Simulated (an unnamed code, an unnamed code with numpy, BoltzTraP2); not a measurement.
# CsH (invented, NiAs type): deformation potentials from strained cells

What does a small strain do to the gap and valleys of CsH (invented, NiAs type)? The cell was relaxed beforehand at this level; its volume lies 5.7 % over that of the starting entry.

Calculated with the unnamed code; DFT PBEsol, scalar-relativistic, plane waves, PAW.

Report form: the programs' logs are mostly left out.

## (1) Set-up

Symmetry: P6_3/mmc, No. 194, hexagonal system. The conventional cell has a = 4.284 Å, b = 4.284 Å, c = 7.686 Å, α = 90.00°, β = 90.00°, γ = 120.00°. Cs has 6 H at 3.13 Å nearest. Nearest to H lie 6 Cs at 3.13 Å. Farther neighbours are not listed.

## (2) Tight relaxation

The runs that follow take small differences, which need a base closer to rest than an ordinary relaxation gives.

File input.yaml:

```yaml
crystal:
  lattice:
    - [4.2836901746, 0.0, 0.0]
    - [-2.1418450873, 3.7097845132, 0.0]
    - [0.0, 0.0, 7.685772845]
  atoms:
    - { symbol: Cs, position: [0.0, 0.0, 0.0] }
    - { symbol: Cs, position: [0.0, 0.0, 0.5] }
    - { symbol: H, position: [0.3333333333, 0.6666666667, 0.25] }
    - { symbol: H, position: [0.6666666667, 0.3333333333, 0.75] }
kpoints:
  mp_grid: { grid: [9, 9, 4] }
hamiltonian:
  xc: pbesol
scf:
  occupations: { method: fixed }
output:
  forces: true
  stress: true
  eigenvalues: true
relax:
  adjacent_minimum: "off"
  f_tol: 0.001
  max_steps: 60
  cell: { stress_tol: 0.01 }
```

The run is started by

```console
$ dft run input.yaml --threads 2 --pin off --max-ram 5120MiB --backend cpu --events-out ev --progress --plain --runs-dir out
```

Elapsed: 4.3 s, on 2 threads of Arm Neoverse V2, shared host; peak memory 0.39 GiB; 8.3 s of CPU time.

Little changed from the start: no atom moved by 0.005 Å and no cell edge by 0.1 %.

This step gave:

* free energy: -11203.4924 eV
* pressure: 0.002123 GPa
* energy per atom: -2800.8731 eV
* volume per atom: 30.53 Å³
* VBM k: 0, 0.4444, 0
* CBM k: 0, 0.4444, 0
* gap on the ground-state mesh: 2.156 eV
* direct gap on the ground-state mesh: 2.156 eV

## (3) Effective masses

The curvature is taken from levels at small steps around each extremum, in 13 directions and at two step lengths.

input.yaml, the sections that differ from step 2:

```yaml
scf:
  occupations: { method: gaussian, width: 0.01 }
  n_extra_bands: 10
output:
  eigenvalues: true
  eigenstates:
    kpoints:
      - [0.0, -0.5, 0.0]
      - [0.005454164, -0.502727082, 0.0]
      - [0.0, -0.495276556, 0.0]
      - [0.0, -0.5, 0.00978583]
      - [0.003856676, -0.498588359, 0.0]
      - [0.003856676, -0.505268318, 0.0]
      - [0.003856676, -0.501928338, 0.006919627]
      - [0.003856676, -0.501928338, -0.006919627]
      [... 204 more points cut here ...]
checkpoint:
  read: start.run
  write: ck
  compress: false
  write_wavefunctions: false
  write_every: 100000
# crystal, kpoints, hamiltonian: as in step 2
# relax: removed
```

The job ended after 12 s (2 threads; peak memory 0.49 GiB).

Numbers from this step:

- gap: 2.002 eV
- least direct gap at the extrema: 2.002 eV

Principal masses from central differences at 0.008 and 0.03 1/Å; none where several bands meet, where no mass tensor could be fitted or where the gap at the point is too small for a parabola. Band extrema:

| band | point | k1 | k2 | k3 | valleys in the zone | degeneracy | E - E_VBM (eV) | direct gap there (eV) | m1 (m_e) | m2 (m_e) | m3 (m_e) | DOS mass of one valley (m_e) | conductivity mass (m_e) | non-parabolicity (1/eV) |
| --- | --- | --- | --- | --- | --- | --- | --- | --- | --- | --- | --- | --- | --- | --- |
| conduction | M | 0 | -0.5 | 0 | 3 | 1 | 2.002 | 2.002 | 0.374 | 0.518 | 0.662 | 0.504 | 0.491 | - |
| conduction | Γ | 0 | 0 | 0 | 1 | 1 | 2.433 | 2.575 | 0.352 | 0.435 | 0.435 | 0.405 | 0.403 | - |
| valence | M | 0 | -0.5 | 0 | 3 | 1 | 0 | 2.002 | 0.484 | 0.621 | 0.883 | 0.643 | 0.624 | - |
| valence | Γ | 0 | 0 | 0 | 1 | 1 | -0.1411 | 2.575 | 0.449 | 0.876 | 0.885 | 0.703 | 0.667 | - |

The refined gap is 2.002 eV, 154 meV under the value on the ground-state mesh, which misses an extremum. Spin–orbit coupling is left out, and with these heavy atoms it can move the edges and change the masses.

## (4) Strained cell: uniform, +0.5 %

Uniform scaling of the cell gives the volume potentials and the stiffness against it.

The cell differs from the one that the last finished run ended in (a 4.284 → 4.305 Å, b 4.284 → 4.305 Å, c 7.686 → 7.724 Å).

File input.yaml:

```yaml
crystal:
  lattice:
    - [4.3051086255, 0.0, 0.0]
    - [-2.1525543128, 3.7283334357, 0.0]
    - [0.0, 0.0, 7.7242017092]
  atoms:
    - { symbol: Cs, position: [0.0, 0.0, 0.0] }
    - { symbol: Cs, position: [0.0, 0.0, 0.5] }
    - { symbol: H, position: [0.3333333333, 0.6666666667, 0.25] }
    - { symbol: H, position: [0.6666666667, 0.3333333333, 0.75] }
kpoints:
  mp_grid: { grid: [6, 6, 4] }
hamiltonian:
  xc: pbesol
scf:
  occupations: { method: gaussian, width: 0.01 }
  n_extra_bands: 7
output:
  forces: true
  stress: true
  eigenvalues: true
  eigenstates:
    kpoints:
      - [0.5, 0.5, 0.0]
      - [0.0, 0.5, 0.0]
      - [0.5, 0.0, 0.0]
      - [0.0, 0.0, 0.0]
      - [0.5, 0.5, 0.0]
      - [0.0, 0.5, 0.0]
      - [0.5, 0.0, 0.0]
  write_potential: true
  volumetric_format: npy
```

It took 2.5 s on 2 threads; peak memory 0.36 GiB.

From the run's Fermi level; bands 1 to 10 are filled. Levels at the listed points:

| k1 | k2 | k3 | band 8 (eV) | band 9 (eV) | band 10 (eV) | band 11 (eV) | band 12 (eV) | band 13 (eV) |
| --- | --- | --- | --- | --- | --- | --- | --- | --- |
| 0.5 | 0.5 | 0 | -8.634 | -2.313 | -1.015 | 1.015 | 2.405 | 2.828 |
| 0 | 0.5 | 0 | -8.634 | -2.313 | -1.015 | 1.015 | 2.405 | 2.828 |
| 0.5 | 0 | 0 | -8.634 | -2.313 | -1.015 | 1.015 | 2.405 | 2.828 |
| 0 | 0 | 0 | -8.74 | -2.87 | -1.155 | 1.417 | 2.426 | 3.845 |
| 0.5 | 0.5 | 0 | -8.634 | -2.313 | -1.015 | 1.015 | 2.405 | 2.828 |
| 0 | 0.5 | 0 | -8.634 | -2.313 | -1.015 | 1.015 | 2.405 | 2.828 |
| 0.5 | 0 | 0 | -8.634 | -2.313 | -1.015 | 1.015 | 2.405 | 2.828 |

The pressure is -0.15 GPa.

The run ends at a pressure of -0.15 GPa.

## (5) Strained cell: uniform, -0.5 %

The same strain reversed: the difference of the two runs gives the linear term.

The cell differs from the one that the last finished run ended in (a 4.305 → 4.262 Å, b 4.305 → 4.262 Å, c 7.724 → 7.647 Å).

input.yaml: that of step 4 with these lines changed.

```diff
@@ -2,5 +2,5 @@
   lattice:
-    - [4.3051086255, 0.0, 0.0]
-    - [-2.1525543128, 3.7283334357, 0.0]
-    - [0.0, 0.0, 7.7242017092]
+    - [4.2622717238, 0.0, 0.0]
+    - [-2.1311358619, 3.6912355906, 0.0]
+    - [0.0, 0.0, 7.6473439808]
   atoms:
```

Run time: 2 s. Hardware: 2 threads; peak memory 0.36 GiB.

From the run's Fermi level; bands 1 to 10 are filled. Levels at the listed points:

| k1 | k2 | k3 | band 8 (eV) | band 9 (eV) | band 10 (eV) | band 11 (eV) | band 12 (eV) | band 13 (eV) |
| --- | --- | --- | --- | --- | --- | --- | --- | --- |
| 0.5 | 0.5 | 0 | -8.562 | -2.373 | -0.9857 | 0.9857 | 2.403 | 2.844 |
| 0 | 0.5 | 0 | -8.562 | -2.373 | -0.9857 | 0.9857 | 2.403 | 2.844 |
| 0.5 | 0 | 0 | -8.562 | -2.373 | -0.9857 | 0.9857 | 2.403 | 2.844 |
| 0 | 0 | 0 | -8.677 | -2.903 | -1.128 | 1.449 | 2.412 | 3.866 |
| 0.5 | 0.5 | 0 | -8.562 | -2.373 | -0.9857 | 0.9857 | 2.403 | 2.844 |
| 0 | 0.5 | 0 | -8.562 | -2.373 | -0.9857 | 0.9857 | 2.403 | 2.844 |
| 0.5 | 0 | 0 | -8.562 | -2.373 | -0.9857 | 0.9857 | 2.403 | 2.844 |

The pressure is 0.16 GPa.

The run ends at a pressure of 0.16 GPa.

## (6) Strained cell: along x, +0.5 %

A stretch along x gives the potentials and stresses for that axis.

The cell differs from the one that the last finished run ended in (a 4.262 → 4.305 Å, b 4.262 → 4.289 Å, c 7.647 → 7.686 Å).

input.yaml: that of step 5 with these lines changed.

```diff
@@ -2,5 +2,5 @@
   lattice:
-    - [4.2622717238, 0.0, 0.0]
-    - [-2.1311358619, 3.6912355906, 0.0]
-    - [0.0, 0.0, 7.6473439808]
+    - [4.3051086255, 0.0, 0.0]
+    - [-2.1525543128, 3.7097845132, 0.0]
+    - [0.0, 0.0, 7.685772845]
   atoms:
@@ -32 +32,5 @@
   volumetric_format: npy
+relax:
+  adjacent_minimum: "off"
+  f_tol: 0.002
+  max_steps: 30
```

Wall time 5.6 s (2 threads); peak memory 0.4 GiB; 11 s of CPU time.

Hardly anything moved in the relaxation; the energy changed by under 0.2 meV an atom.

From the run's Fermi level; bands 1 to 10 are filled. Levels at the listed points:

| k1 | k2 | k3 | band 8 (eV) | band 9 (eV) | band 10 (eV) | band 11 (eV) | band 12 (eV) | band 13 (eV) |
| --- | --- | --- | --- | --- | --- | --- | --- | --- |
| 0.5 | 0.5 | 0 | -8.605 | -2.335 | -1.008 | 1.005 | 2.415 | 2.829 |
| 0 | 0.5 | 0 | -8.604 | -2.333 | -1.004 | 1.004 | 2.408 | 2.835 |
| 0.5 | 0 | 0 | -8.605 | -2.335 | -1.008 | 1.005 | 2.415 | 2.829 |
| 0 | 0 | 0 | -8.712 | -2.881 | -1.146 | 1.434 | 2.425 | 3.818 |
| 0.5 | 0.5 | 0 | -8.605 | -2.335 | -1.008 | 1.005 | 2.415 | 2.829 |
| 0 | 0.5 | 0 | -8.604 | -2.333 | -1.004 | 1.004 | 2.408 | 2.835 |
| 0.5 | 0 | 0 | -8.605 | -2.335 | -1.008 | 1.005 | 2.415 | 2.829 |

## (7) Strained cell: along x, -0.5 %

The opposite sign, so that central differences cancel the even orders.

The cell differs from the one that the last finished run ended in (a 4.305 → 4.262 Å, b 4.289 → 4.278 Å, γ 120.1 → 119.9°).

input.yaml: that of step 6 with these lines changed.

```diff
@@ -2,4 +2,4 @@
   lattice:
-    - [4.3051086255, 0.0, 0.0]
-    - [-2.1525543128, 3.7097845132, 0.0]
+    - [4.2622717238, 0.0, 0.0]
+    - [-2.1311358619, 3.7097845132, 0.0]
     - [0.0, 0.0, 7.685772845]
```

The job ended after 5.5 s (2 threads; peak memory 0.4 GiB; 11 s of CPU time).

Hardly anything moved in the relaxation; the energy changed by under 0.2 meV an atom.

From the run's Fermi level; bands 1 to 10 are filled. Levels at the listed points:

| k1 | k2 | k3 | band 8 (eV) | band 9 (eV) | band 10 (eV) | band 11 (eV) | band 12 (eV) | band 13 (eV) |
| --- | --- | --- | --- | --- | --- | --- | --- | --- |
| 0.5 | 0.5 | 0 | -8.592 | -2.352 | -0.9951 | 0.9951 | 2.392 | 2.842 |
| 0 | 0.5 | 0 | -8.595 | -2.354 | -0.9983 | 0.9964 | 2.399 | 2.836 |
| 0.5 | 0 | 0 | -8.592 | -2.352 | -0.9951 | 0.9951 | 2.392 | 2.842 |
| 0 | 0 | 0 | -8.706 | -2.893 | -1.138 | 1.43 | 2.413 | 3.835 |
| 0.5 | 0.5 | 0 | -8.592 | -2.352 | -0.9951 | 0.9951 | 2.392 | 2.842 |
| 0 | 0.5 | 0 | -8.595 | -2.354 | -0.9983 | 0.9964 | 2.399 | 2.836 |
| 0.5 | 0 | 0 | -8.592 | -2.352 | -0.9951 | 0.9951 | 2.392 | 2.842 |

## (8) Strained cell: along z, +0.5 %

A stretch along z gives the potentials and stresses for that axis.

The cell differs from the one that the last finished run ended in (a 4.262 → 4.284 Å, c 7.686 → 7.724 Å; other edges change by under 0.2 %).

input.yaml: that of step 7 with these lines changed.

```diff
@@ -2,5 +2,5 @@
   lattice:
-    - [4.2622717238, 0.0, 0.0]
-    - [-2.1311358619, 3.7097845132, 0.0]
-    - [0.0, 0.0, 7.685772845]
+    - [4.2836901746, 0.0, 0.0]
+    - [-2.1418450873, 3.7097845132, 0.0]
+    - [0.0, 0.0, 7.7242017092]
   atoms:
@@ -32,5 +32 @@
   volumetric_format: npy
-relax:
-  adjacent_minimum: "off"
-  f_tol: 0.002
-  max_steps: 30
```

It took 2 s on 2 threads; peak memory 0.36 GiB; 3.7 s of CPU time.

From the run's Fermi level; bands 1 to 10 are filled. Levels at the listed points:

| k1 | k2 | k3 | band 8 (eV) | band 9 (eV) | band 10 (eV) | band 11 (eV) | band 12 (eV) | band 13 (eV) |
| --- | --- | --- | --- | --- | --- | --- | --- | --- |
| 0.5 | 0.5 | 0 | -8.623 | -2.331 | -1.006 | 1.006 | 2.386 | 2.837 |
| 0 | 0.5 | 0 | -8.623 | -2.331 | -1.006 | 1.006 | 2.386 | 2.837 |
| 0.5 | 0 | 0 | -8.623 | -2.331 | -1.006 | 1.006 | 2.386 | 2.837 |
| 0 | 0 | 0 | -8.734 | -2.882 | -1.148 | 1.413 | 2.414 | 3.863 |
| 0.5 | 0.5 | 0 | -8.623 | -2.331 | -1.006 | 1.006 | 2.386 | 2.837 |
| 0 | 0.5 | 0 | -8.623 | -2.331 | -1.006 | 1.006 | 2.386 | 2.837 |
| 0.5 | 0 | 0 | -8.623 | -2.331 | -1.006 | 1.006 | 2.386 | 2.837 |

At this level the gap is 2.01 eV on the k-mesh of the self-consistent run, which can miss the band edges.

## (9) Strained cell: along z, -0.5 %

The cell differs from the one that the last finished run ended in (c 7.724 → 7.647 Å).

input.yaml: that of step 8 with these lines changed.

```diff
@@ -4,3 +4,3 @@
     - [-2.1418450873, 3.7097845132, 0.0]
-    - [0.0, 0.0, 7.7242017092]
+    - [0.0, 0.0, 7.6473439808]
   atoms:
```

Run time: 2 s. Hardware: 2 threads; peak memory 0.36 GiB; 3.7 s of CPU time.

From the run's Fermi level; bands 1 to 10 are filled. Levels at the listed points:

| k1 | k2 | k3 | band 8 (eV) | band 9 (eV) | band 10 (eV) | band 11 (eV) | band 12 (eV) | band 13 (eV) |
| --- | --- | --- | --- | --- | --- | --- | --- | --- |
| 0.5 | 0.5 | 0 | -8.573 | -2.354 | -0.9957 | 0.9957 | 2.422 | 2.836 |
| 0 | 0.5 | 0 | -8.573 | -2.354 | -0.9957 | 0.9957 | 2.422 | 2.836 |
| 0.5 | 0 | 0 | -8.573 | -2.354 | -0.9957 | 0.9957 | 2.422 | 2.836 |
| 0 | 0 | 0 | -8.682 | -2.891 | -1.136 | 1.453 | 2.424 | 3.849 |
| 0.5 | 0.5 | 0 | -8.573 | -2.354 | -0.9957 | 0.9957 | 2.422 | 2.836 |
| 0 | 0.5 | 0 | -8.573 | -2.354 | -0.9957 | 0.9957 | 2.422 | 2.836 |
| 0.5 | 0 | 0 | -8.573 | -2.354 | -0.9957 | 0.9957 | 2.422 | 2.836 |

The run ends at a pressure of 0.07 GPa.

## (10) Deformation potentials

Levels of different cells share no zero. Differences between bands need none; single edges are taken against the potential at the nuclei and a deep semicore band.

This step: DFT PBEsol, scalar-relativistic, plane waves, PAW (unnamed code with numpy post-processing).

Numbers from this step:

| Property | Result |
| --- | --- |
| conduction volume potential | 1.724 eV, from the deepest semicore band |
| valence volume potential | -0.243 eV, from the deepest semicore band |
| longitudinal constants | 17.8, 17.8, 33.1 GPa, along x, y and z of the run's Cartesian frame, ions relaxed |
| modulus for uniform scaling (Voigt) | 10.4 GPa |
| bulk modulus | 10.1 GPa |
| volume deformation potential of the gap | 1.967 eV, dE_gap/dlnV |
| pressure coefficient of the gap | -194.9 meV/GPa |

Central differences at +-0.005; hydro per unit volume strain; mean over a degenerate set; potential at the nuclei: smooth potential under a Gaussian of 0.2 Å, mean over atoms; neither reference gives absolute potentials. Deformation, by row:

| strain | band | point | kx (Å⁻¹) | ky (Å⁻¹) | kz (Å⁻¹) | dE/d(strain), from the electrostatic potential at the nuclei (eV) | the same from the deepest semicore band (eV) | lowest branch less the mean (eV) | highest branch less the mean (eV) |
| --- | --- | --- | --- | --- | --- | --- | --- | --- | --- |
| hydro | conduction | M | -0.733 | 0.423 | 0 | 1.799 | 1.724 | - | - |
| hydro | conduction | Γ | 0 | 0 | 0 | -0.236 | -0.311 | - | - |
| hydro | valence | M | -0.733 | 0.423 | 0 | -0.168 | -0.243 | - | - |
| xx | conduction | M | -0.733 | 0.423 | 0 | 1.709 | 1.736 | - | - |
| xx | conduction | M | 0 | -0.847 | 0 | 1.494 | 1.521 | - | - |
| xx | conduction | Γ | 0 | 0 | 0 | 1.081 | 1.108 | - | - |
| xx | valence | M | -0.733 | 0.423 | 0 | -0.529 | -0.501 | - | - |
| xx | valence | M | 0 | -0.847 | 0 | 0.115 | 0.143 | - | - |
| zz | conduction | M | -0.733 | 0.423 | 0 | 2.119 | 1.842 | - | - |
| zz | conduction | Γ | 0 | 0 | 0 | -2.873 | -3.15 | - | - |
| zz | valence | M | -0.733 | 0.423 | 0 | 0.124 | -0.153 | - | - |

One per cent more volume, by uniform scaling, moves the gap of 2.00 eV by +20 meV.

## (11) Outcome

```json
{"conduction volume potential": "1.724 eV, from the deepest semicore band", "valence volume potential": "-0.243 eV, from the deepest semicore band", "longitudinal constants": "17.8, 17.8, 33.1 GPa, along x, y and z of the run's Cartesian frame, ions relaxed", "modulus for uniform scaling (Voigt)": "10.4 GPa", "bulk modulus": "10.1 GPa", "volume deformation potential of the gap": "1.967 eV, dE_gap/dlnV", "pressure coefficient of the gap": "-194.9 meV/GPa"}
```

The gap changes by 1.97 eV per unit of uniform volume strain, and by -195 meV per GPa of hydrostatic pressure. Uniform shrinking of the cell narrows the gap. Differences between bands need no reference. Shifts of a single edge depend on the reference, and neither one used here is absolute. Spin–orbit coupling is left out, which can shift and split bands of the heavier elements. The structure was built on a prototype and is not known to exist; its stability against other structures was not tested.

[Launcher and loader lines and one remark on files are left out of these logs.]

[Logs are printed without paths, hosts, clocks, repeated set-up lines and the standing remarks that a program may print on its own settings, such as how far it seeks lower states.]

[Hosts, paths, dates, database ids (printed as entryN), source tags and the programs' standing remarks are cut or masked in the printed files.]
